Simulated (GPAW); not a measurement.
# N K-edge XANES of wurtzite (AlN)₁₋ₓ(ScN)ₓ at x = 0.5, part 2 of 3

What does the N K edge look like in wurtzite (AlN)₁₋ₓ(ScN)ₓ at x = 0.5?

GPAW 26.7.0; X-ray absorption from dipole matrix elements to empty bands, plane-wave PAW PBE.

So far. Step 3 (Ground state of the crystal): The mesh shows a gap of 3.29 eV. The excited electron is kept all the same, so that all members of the series, with or without a gap, are treated alike.

## 5. Spectrum with XCH, N atom 2

The holes are 5.3 Å apart. In GPAW the data set carries the hole's charge, so charge=0 means a charged cell and charge=-1 a neutral one. The excited electron is kept in the cell, where it fills the lowest empty states and screens the hole. After the field has converged, empty bands are computed with the density fixed and the dipole matrix elements are summed.

The absorber has 1 Al at 1.91 Å, 1 Al at 1.92 Å, 1 Sc at 2.08 Å and 1 Sc at 2.09 Å (distorted tetrahedral).

The input, xas.py:

```python
import numpy as np
from ase import Atoms
from ase.parallel import parprint, paropen
from gpaw import GPAW, PW, FermiDirac, Mixer, MixerDif, setup_paths
from gpaw.test import gen
setup_paths.insert(0, '.')
gen('N', name='fch1s', xcname='PBE', corehole=(1, 0, 1), write_xml=True)
from gpaw.mpi import world
world.barrier()

atoms = Atoms('ScNAlNAlNScNAlNAlNScNScN',
    cell=[[6.602, 0, 0],
     [0, 5.7175, 0],
     [0, 0, 5.281]],
    scaled_positions=[[0.0093019, 0.0099646, 0.0028129],
     [0.0158124, 0.3547569, 0.1357525],
     [0.0054882, 0.3375787, 0.4990546],
     [0.003861, 0.0181311, 0.6012335],
     [0.2562156, 0.491856, 0.0017088],
     [0.2685005, 0.8153028, 0.0992098],
     [0.2560735, 0.8256659, 0.5038542],
     [0.2521039, 0.4767903, 0.6344016],
     [0.4948135, 0.0031904, 0.9982033],
     [0.4810835, 0.3149619, 0.1344991],
     [0.4938173, 0.3257794, 0.5018328],
     [0.4972429, 0.0188128, 0.6366815],
     [0.742877, 0.4946581, 0.0079445],
     [0.7376875, 0.8489715, 0.1006387],
     [0.745846, 0.8397317, 0.5030619],
     [0.7476151, 0.4801072, 0.5993334]],
    pbc=True)
atoms.calc = calc = GPAW(legacy_gpaw=True, mode=PW(500, force_complex_dtype=True), xc='PBE', setups={1: 'fch1s'},
    kpts={'size': (3, 3, 3), 'gamma': True}, occupations=FermiDirac(0.04),
    charge=-1, mixer=Mixer(0.1, 5, 50), maxiter=150,
    convergence={'density': 0.0001, 'eigenstates': 1e-6}, txt='scf.txt')
energy = atoms.get_potential_energy() + calc.get_reference_energy()
ef = calc.get_fermi_level()
out = dict(energy=energy, fermi=ef, forces=atoms.get_forces().tolist())
parprint(f'all-electron energy {energy:.4f} eV, Fermi level {ef:.4f} eV')
ev = np.array([[calc.get_eigenvalues(k, s) for k in range(len(calc.get_ibz_k_points()))] for s in range(calc.get_number_of_spins())])
out['homo'], out['lumo'], out['counts'] = ev[ev < ef].max(), ev[ev > ef].min(), sorted(set((ev < ef).sum((0, 2)).tolist()))
out['filled'] = (ev[:, 0] < ef).sum(1).tolist()

from ase.units import Ha
from gpaw.xas import dipole_matrix_elements
nb = int(calc.get_number_of_electrons() / 2) + 124
top, nb = nb, nb + 8 + nb // 12
nscf = calc.fixed_density(kpts={'size': (4, 4, 4), 'gamma': True}, nbands=nb,
    convergence={'bands': top, 'eigenstates': 5e-3}, maxiter=60, txt='nscf.txt')
cell = atoms.cell.array
ops = [cell.T @ U.T @ np.linalg.inv(cell.T) for U in nscf.wfs.kd.symmetry.op_scc]
filled = [48]  # bands filled in the ground state, by spin
E = np.arange(-6, 30, 0.1)
fwhm = np.interp(E, [4, 25], [0.9, 3.5])
Y, X, zero, highest = 0, 0, 1e9, 1e9
for spin in range(nscf.get_number_of_spins()):
    wfs = nscf.wfs
    mine = wfs.bd.get_slice()  # this rank's bands
    A = dipole_matrix_elements(wfs.setups[1])
    eps = np.zeros((wfs.kd.nibzkpts, nb))
    d = np.zeros((3, A.shape[1], wfs.kd.nibzkpts, nb), complex)
    for kpt in wfs.kpt_u:
        if kpt.s == spin and 1 in kpt.P_ani:
            eps[kpt.k, mine] = kpt.eps_n * Ha
            d[:, :, kpt.k, mine] = (kpt.weight * wfs.nspins / 2) ** 0.5 * np.inner(A, kpt.P_ani[1])
    world.sum(eps)
    world.sum(d)
    T = np.einsum('amkn,bmkn->abkn', d, d.conj()).real
    T = sum(np.einsum('ai,ijkn,bj->abkn', R, T, R) for R in ops) / len(ops)
    empty = np.ones_like(eps, bool) & (np.arange(nb) >= filled[spin])
    zero, highest = min(zero, eps[empty].min()), min(highest, eps[:, top - 1].min())
    lines = [(eps, T, empty)] if spin == 0 else lines + [(eps, T, empty)]
for eps, T, empty in lines:
    f = np.einsum('aakn->akn', T).reshape(3, -1)
    x = eps.ravel() - zero
    w = np.interp(x, E, fwhm) / 2.35482
    g = np.exp(-0.5 * ((E[:, None] - x) / w) ** 2) / (w * (2 * np.pi) ** 0.5)
    Y = Y + (f * empty.ravel()) @ g.T
    X = X + (f * ~empty.ravel()) @ g.T
out.update(E=E.round(2).tolist(), xas=Y.tolist(), xes=X.tolist(), zero=zero, valid=highest - zero, nk=len(eps), nb=nb)
for i in range(0, len(E), 10):
    parprint(f'{E[i]:7.2f}', *(f'{v:10.3e}' for v in Y[:, i]))
import json
with paropen('out.json', 'w') as f:
    json.dump(out, f)
```

The run is started by

```bash
> OMP_NUM_THREADS=1 mpirun -n 4 gpaw python xas.py
```

Numbers of over 12 decimals in the logs are rounded to 6 here.

Output:

```text
Input parameters:
  charge: -1
  convergence: {density: 0.0001,
                eigenstates: 1e-06}
  kpts: {gamma: True,
         size: (3, 3, 3)}
  maxiter: 150
  mixer: {backend: pulay,
          beta: 0.1,
          method: separate,
          nmaxold: 5,
          weight: 50}
  mode: {ecut: 500.0,
         force_complex_dtype: True,
         name: pw}
  occupations: {fixmagmom: False,
                name: fermi-dirac,
                width: 0.04}
  setups: {1: fch1s}
  xc: PBE

Initialize ...

[... PAW data sets ...]

Reference energy: -121002.738956  # eV

Spin-paired calculation

[... convergence settings ...]
Symmetries present (total): 1
  [... symmetry matrices ...]

27 k-points: 3 x 3 x 3 Monkhorst-Pack grid
14 k-points in the irreducible part of the Brillouin zone
       k-points in crystal coordinates                weights
   0:     0.00000000    0.00000000    0.00000000          1/27
   1:     0.00000000    0.00000000    0.33333333          2/27
   2:     0.00000000    0.33333333   -0.33333333          2/27
   3:     0.00000000    0.33333333    0.00000000          2/27
   4:     0.00000000    0.33333333    0.33333333          2/27
   5:     0.33333333   -0.33333333   -0.33333333          2/27
   6:     0.33333333   -0.33333333    0.00000000          2/27
   7:     0.33333333   -0.33333333    0.33333333          2/27
   8:     0.33333333    0.00000000   -0.33333333          2/27
   9:     0.33333333    0.00000000    0.00000000          2/27
          ...
  13:     0.33333333    0.33333333    0.33333333          2/27

Wave functions: Plane wave expansion
  Cutoff energy: 500.000 eV
  Number of coefficients (min, max): 5039, 5088
  Pulay-stress correction: 0.000000 eV/Ang^3 (de/decut=0.000000)
  Using FFTW library
  Wavefunction extrapolation:
    Improved wavefunction reuse through dual PAW basis

Occupation numbers: Fermi-Dirac:
  width: 0.0400  # eV

Eigensolver
   Davidson(niter=2)

Densities:
  Coarse grid: 35*30*28 grid
  Fine grid: 70*60*56 grid
  Total Charge: 0.000000

Density mixing:
  Method: separate
  Backend: pulay
  Linear mixing parameter: 0.1
  old densities: 5
  Width of damping distribution: 1.1
  Damping of long wavelength oscillations: 50

[... Hamiltonian set-up ...]
Number of atoms: 16
Number of atomic orbitals: 100
Number of bands in calculation: 63
Number of valence electrons: 97
Bands to converge: occupied

... initialized

Initializing position-dependent things.

Density initialized from atomic densities
Creating initial wave functions:
  63 bands from LCAO basis set

Positions:
   0 Sc     0.061411    0.056973    0.014855    ( 0.0000,  0.0000,  0.0000)
   1 N      0.104393    2.028323    0.716909    ( 0.0000,  0.0000,  0.0000)
   2 Al     0.036233    1.930106    2.635507    ( 0.0000,  0.0000,  0.0000)
   3 N      0.025490    0.103665    3.175114    ( 0.0000,  0.0000,  0.0000)
   4 Al     1.691535    2.812187    0.009024    ( 0.0000,  0.0000,  0.0000)
   5 N      1.772640    4.661494    0.523927    ( 0.0000,  0.0000,  0.0000)
   6 Sc     1.690597    4.720745    2.660854    ( 0.0000,  0.0000,  0.0000)
[...]
13 N      4.870213    4.853995    0.531473    ( 0.0000,  0.0000,  0.0000)
  14 Sc     4.924075    4.801166    2.656670    ( 0.0000,  0.0000,  0.0000)
  15 N      4.935755    2.745013    3.165080    ( 0.0000,  0.0000,  0.0000)

Unit cell:
           periodic     x           y           z      points  spacing
  1. axis:    yes    6.602000    0.000000    0.000000    35     0.1886
  2. axis:    yes    0.000000    5.717500    0.000000    30     0.1906
  3. axis:    yes    0.000000    0.000000    5.281000    28     0.1886

  Lengths:   6.602000   5.717500   5.281000
  Angles:   90.000000  90.000000  90.000000

Effective grid spacing dv^(1/3) = 0.1893

iter:   1  -154.381905
iter:   2  -144.357626   +0.03  -0.76
iter:   3  -133.122189   +0.49  -0.85
iter:   4  -134.218420   -0.10  -1.24
iter:   5  -135.170713   -0.72  -1.29
iter:   6  -134.413902   -0.54  -1.40
iter:   7  -134.495529   -1.04  -1.97
iter:   8  -134.467925   -1.55  -2.03
iter:   9  -134.480646c  -1.97  -2.24
iter:  10  -134.472549c  -2.43  -2.31
iter:  11  -134.470402c  -2.90  -2.37
iter:  12  -134.457790c  -2.25  -2.40
iter:  13  -134.459113c  -2.86  -2.55
iter:  14  -134.459165c  -3.48  -2.77
iter:  15  -134.458121c  -3.72  -2.86
[...]
iter:  20  -134.457611c  -5.37  -3.64
iter:  21  -134.457624c  -4.85  -3.67
iter:  22  -134.457603c  -5.50  -3.78
iter:  23  -134.457595c  -5.97  -4.04c
iter:  24  -134.457593c  -5.99  -4.32c
iter:  25  -134.457594c  -6.77c -4.78c

Converged after 25 iterations.

Dipole moment: (-11.675885, -7.984977, -7.986694) |e|*Ang

Energy contributions relative to reference atoms: (reference = -121002.738956)

Kinetic:        +85.718397
Potential:      -83.298698
External:        +0.000000
XC:            -136.814403
Entropy (-ST):   -0.031915
Local:           -0.046932
SIC:             +0.000000
--------------------------
Free energy:   -134.473552
Extrapolated:  -134.457594

Showing only first 2 kpts
 Kpt  Band  Eigenvalues  Occupancy
  0    46      5.07723    2.00000
  0    47      5.30287    2.00000
  0    48      8.63007    1.99785
  0    49      8.72712    1.97591

  1    46      5.08586    2.00000
  1    47      5.40843    2.00000
  1    48      8.88797    1.19048
[...]
Fermi level: 8.90340

No gap
No difference between direct/indirect transitions

Forces in eV/Ang:
  0 Sc   -0.34384   -0.78740   -0.25390
  1 N     1.17142    0.57988    0.63432
  2 Al   -0.36542   -0.24158    0.88839
  3 N     0.17690    0.62469   -0.33876
  4 Al    0.75112    0.60412   -0.30476
  5 N    -0.20320   -0.58675   -0.06723
  6 Sc    0.05251    0.25209    0.23667
[...]
13 N     0.09821    0.06177   -0.05000
 14 Sc   -0.06251    0.09970    0.12385
 15 N     0.33547   -0.47757   -0.42906
Scalar-relativistic atomic PBE calculation for N (Nitrogen, Z=7)
Core hole in 1s state (1s occupation: 1.0)
300 radial gridpoints.
|------------------------------------------------|
|------------------------------------------------|
[... the atom generator's iteration count ...]

Energy contributions:
-------------------------
Kinetic:      +38.893141
XC:            -4.740592
Potential:    -73.160590
-------------------------
Total:        -39.008042

state      eigenvalue         ekin         rmax
-----------------------------------------------
1s^1.0 :   -16.784323    23.680985        0.144
2s^2.0 :    -1.344151     3.188451        0.910
2p^3.0 :    -0.921356     2.945085        0.787
-----------------------------------------------
(units: Bohr and Hartree)

Generating PAW setup
Kinetic energy of the core from tauc = 23.696066
Cutoffs:
rc(s)=1.140
rc(p)=1.000
rc(d)=1.090
rc(vbar)=1.120
rc(comp)=1.090
rc(nct)=1.140

Kinetic energy of the core states: 23.680985
Charge: 1.0
Core electrons: 1.0
Valence electrons: 5.0
Pseudo-core charge: 0.003697
Shape function alpha=8.417
Pseudo-electron charge 4.916039
state    eigenvalue         norm
--------------------------------
2s(2) :    -1.344151     1.101188
*s    :    -0.344151
2p(3) :    -0.921356     0.903322
*p    :     0.078644
*d    :     0.000000
--------------------------------

Diagonalizing with gridspacing h=0.050

state   all-electron     PAW
-------------------------------
2s:      -1.344151    -1.345632
2p:      -0.921356    -0.925433
*d:                   -0.065555
*f:                   -0.013847
-------------------------------
all-electron energy -121137.1966 eV, Fermi level 8.9034 eV
[...]
27.00  1.013e-04  9.776e-05  6.571e-05
  28.00  9.609e-05  9.193e-05  6.006e-05
  29.00  8.760e-05  8.159e-05  6.055e-05
```

Run time: 3.3 min. Hardware: 4 MPI ranks of Intel Xeon at 2.70GHz, shared host; peak memory 0.57 GiB; 13 min of CPU time.

The N K spectrum, N atom 2, excited-electron core hole (neutral cell) (energy from the bottom of the conduction band, which holds the excited electron; intensity scaled to a mean of 1 over the first 20 eV):

```
E (eV)  isotropic  ε ∥ x  ε ∥ y  ε ∥ z
  -2.0       0.00   0.00   0.00   0.00
  -1.4       0.00   0.00   0.00   0.00
  -0.8       0.01   0.01   0.01   0.01
  -0.2       0.18   0.20   0.14   0.21
   0.4       0.82   0.90   0.75   0.80
   1.0       1.32   1.03   1.30   1.64
   1.6       1.41   1.05   1.24   1.94
   2.2       1.34   1.56   1.20   1.26
   2.8       1.00   1.13   0.95   0.91
   3.4       0.93   0.69   1.18   0.91
   4.0       1.17   0.77   1.55   1.19
   4.6       1.40   1.31   1.44   1.47
   5.2       1.72   1.66   1.58   1.91
   5.8       1.81   1.88   1.57   1.97
   6.4       1.97   2.42   1.56   1.94
   7.0       1.83   2.19   1.47   1.84
   7.6       1.50   1.53   1.31   1.65
   8.2       1.37   1.32   1.40   1.38
   8.8       1.28   1.41   1.42   1.01
   9.4       1.14   1.37   1.28   0.78
  10.0       0.94   1.04   1.05   0.74
  10.6       0.77   0.70   0.87   0.76
  11.2       0.69   0.54   0.77   0.75
  11.8       0.63   0.53   0.69   0.68
  12.4       0.58   0.55   0.59   0.59
  13.0       0.52   0.53   0.50   0.54
  13.6       0.49   0.48   0.46   0.53
  14.2       0.48   0.45   0.45   0.53
  14.8       0.48   0.46   0.45   0.53
  15.4       0.49   0.47   0.46   0.53
  16.0       0.51   0.49   0.46   0.56
  16.6       0.54   0.53   0.46   0.64
  17.2       0.61   0.61   0.47   0.74
  17.8       0.70   0.71   0.51   0.87
  18.4       0.79   0.82   0.56   0.99
  19.0       0.88   0.91   0.63   1.10
  19.6       0.97   0.97   0.72   1.20
  20.2       1.03   1.00   0.81   1.29
  20.8       1.08   1.00   0.88   1.35
  21.4       1.10   0.99   0.94   1.36
  22.0       1.09   0.98   0.96   1.32
  22.6       1.06   0.96   0.96   1.25
  23.2       1.02   0.96   0.94   1.17
  23.8       0.98   0.95   0.91   1.07
  24.4       0.93   0.93   0.89   0.97
  25.0       0.88   0.92   0.87   0.86
  25.6       0.84   0.91   0.86   0.75
  26.2       0.81   0.90   0.86   0.66
  26.8       0.78   0.88   0.85   0.59
  27.4       0.75   0.87   0.83   0.54
  28.0       0.72   0.83   0.80   0.52
```

Main maxima below 24 eV (height): 1.5 eV (1.41), 6.5 eV (1.99) and 21.5 eV (1.10). A K edge sees empty p states; the first features are N p mixed into the empty d states of the Sc neighbours, and the broad ones above probably into the cations' higher empty bands.

The total-energy difference is 405.40 eV. One term is added: -7.82 eV, since the hole is spin-paired here and a spin-polarised one costs that much less in the free atom (computed apart). The photon energy is then 397.58 eV. The functional leaves an error of a few eV in such absolute values.

## 6. Reference energy of the cell

The absorbing element, whose data set is made anew, changes for the next run, so it gets a reference energy of its own.

The input, scf.py:

```python
import numpy as np
from ase import Atoms
from ase.parallel import parprint, paropen
from gpaw import GPAW, PW, FermiDirac, Mixer, MixerDif, setup_paths
from gpaw.test import gen
setup_paths.insert(0, '.')
gen('Al', name='nch1s', xcname='PBE', corehole=(1, 0, 0), write_xml=True)
from gpaw.mpi import world
world.barrier()

atoms = Atoms('ScNAlNAlNScNAlNAlNScNScN',
    cell=[[6.602, 0, 0],
     [0, 5.7175, 0],
     [0, 0, 5.281]],
    scaled_positions=[[0.0093019, 0.0099646, 0.0028129],
     [0.0158124, 0.3547569, 0.1357525],
     [0.0054882, 0.3375787, 0.4990546],
     [0.003861, 0.0181311, 0.6012335],
     [0.2562156, 0.491856, 0.0017088],
     [0.2685005, 0.8153028, 0.0992098],
     [0.2560735, 0.8256659, 0.5038542],
     [0.2521039, 0.4767903, 0.6344016],
     [0.4948135, 0.0031904, 0.9982033],
     [0.4810835, 0.3149619, 0.1344991],
     [0.4938173, 0.3257794, 0.5018328],
     [0.4972429, 0.0188128, 0.6366815],
     [0.742877, 0.4946581, 0.0079445],
     [0.7376875, 0.8489715, 0.1006387],
     [0.745846, 0.8397317, 0.5030619],
     [0.7476151, 0.4801072, 0.5993334]],
    pbc=True)
atoms.calc = calc = GPAW(legacy_gpaw=True, mode=PW(500, force_complex_dtype=True), xc='PBE', setups={2: 'nch1s'},
    kpts={'size': (3, 3, 3), 'gamma': True}, occupations=FermiDirac(0.02),
    charge=0, mixer=Mixer(0.1, 5, 50), maxiter=150,
    convergence={'density': 0.0001, 'eigenstates': 1e-6}, txt='scf.txt')
energy = atoms.get_potential_energy() + calc.get_reference_energy()
ef = calc.get_fermi_level()
out = dict(energy=energy, fermi=ef, forces=atoms.get_forces().tolist())
parprint(f'all-electron energy {energy:.4f} eV, Fermi level {ef:.4f} eV')
ev = np.array([[calc.get_eigenvalues(k, s) for k in range(len(calc.get_ibz_k_points()))] for s in range(calc.get_number_of_spins())])
out['homo'], out['lumo'], out['counts'] = ev[ev < ef].max(), ev[ev > ef].min(), sorted(set((ev < ef).sum((0, 2)).tolist()))
out['filled'] = (ev[:, 0] < ef).sum(1).tolist()
import json
with paropen('out.json', 'w') as f:
    json.dump(out, f)
```

The run is started by

```bash
> OMP_NUM_THREADS=1 mpirun -n 4 gpaw python scf.py
```

Output:

```text
Input parameters:
  convergence: {density: 0.0001,
                eigenstates: 1e-06}
  kpts: {gamma: True,
         size: (3, 3, 3)}
  maxiter: 150
  mixer: {backend: pulay,
          beta: 0.1,
          method: separate,
          nmaxold: 5,
          weight: 50}
  mode: {ecut: 500.0,
         force_complex_dtype: True,
         name: pw}
  occupations: {fixmagmom: False,
                name: fermi-dirac,
[...]
3s(2) :    -0.284901     1.047805
*s    :     0.715099
3p(1) :    -0.099662     0.998886
*p    :     0.900338
*d    :     0.000000
--------------------------------

Diagonalizing with gridspacing h=0.050

state   all-electron     PAW
-------------------------------
3s:      -0.284901    -0.284982
3p:      -0.099662    -0.099717
*d:                    0.026616
*f:                    0.063447
-------------------------------
all-electron energy -121542.5948 eV, Fermi level 6.1909 eV
[key lines of the parts left out:]
Converged after 26 iterations.
Dipole moment: (-10.775122, -7.886047, -7.862740) |e|*Ang
Free energy:   -119.596967
Fermi level: 6.19087
```

Wall time 66 s (4 MPI ranks); peak memory 0.31 GiB; 4.4 min of CPU time.

Reference energy: -121542.595 eV with the cores included.

(Continued in part 3 of 3.)

[Banner, clock and machine lines of the logs are left out without a mark of their own.]

[Logs are printed without paths, hosts, clocks, repeated set-up lines and the standing remarks that a program may print on its own settings, such as how far it seeks lower states.]

[Hosts, paths, dates, database ids (printed as entryN), source tags and the programs' standing remarks are cut or masked in the printed files.]

[Lists of maxima count a maximum above −3 eV only where it reaches 4 % of the highest in the window and stands out from its surroundings by 2 % of it (1.5 % where it reaches 55 %); shoulders and weaker maxima are passed over, and of the rest the first, up to two pre-edge ones and the few strongest are named.]
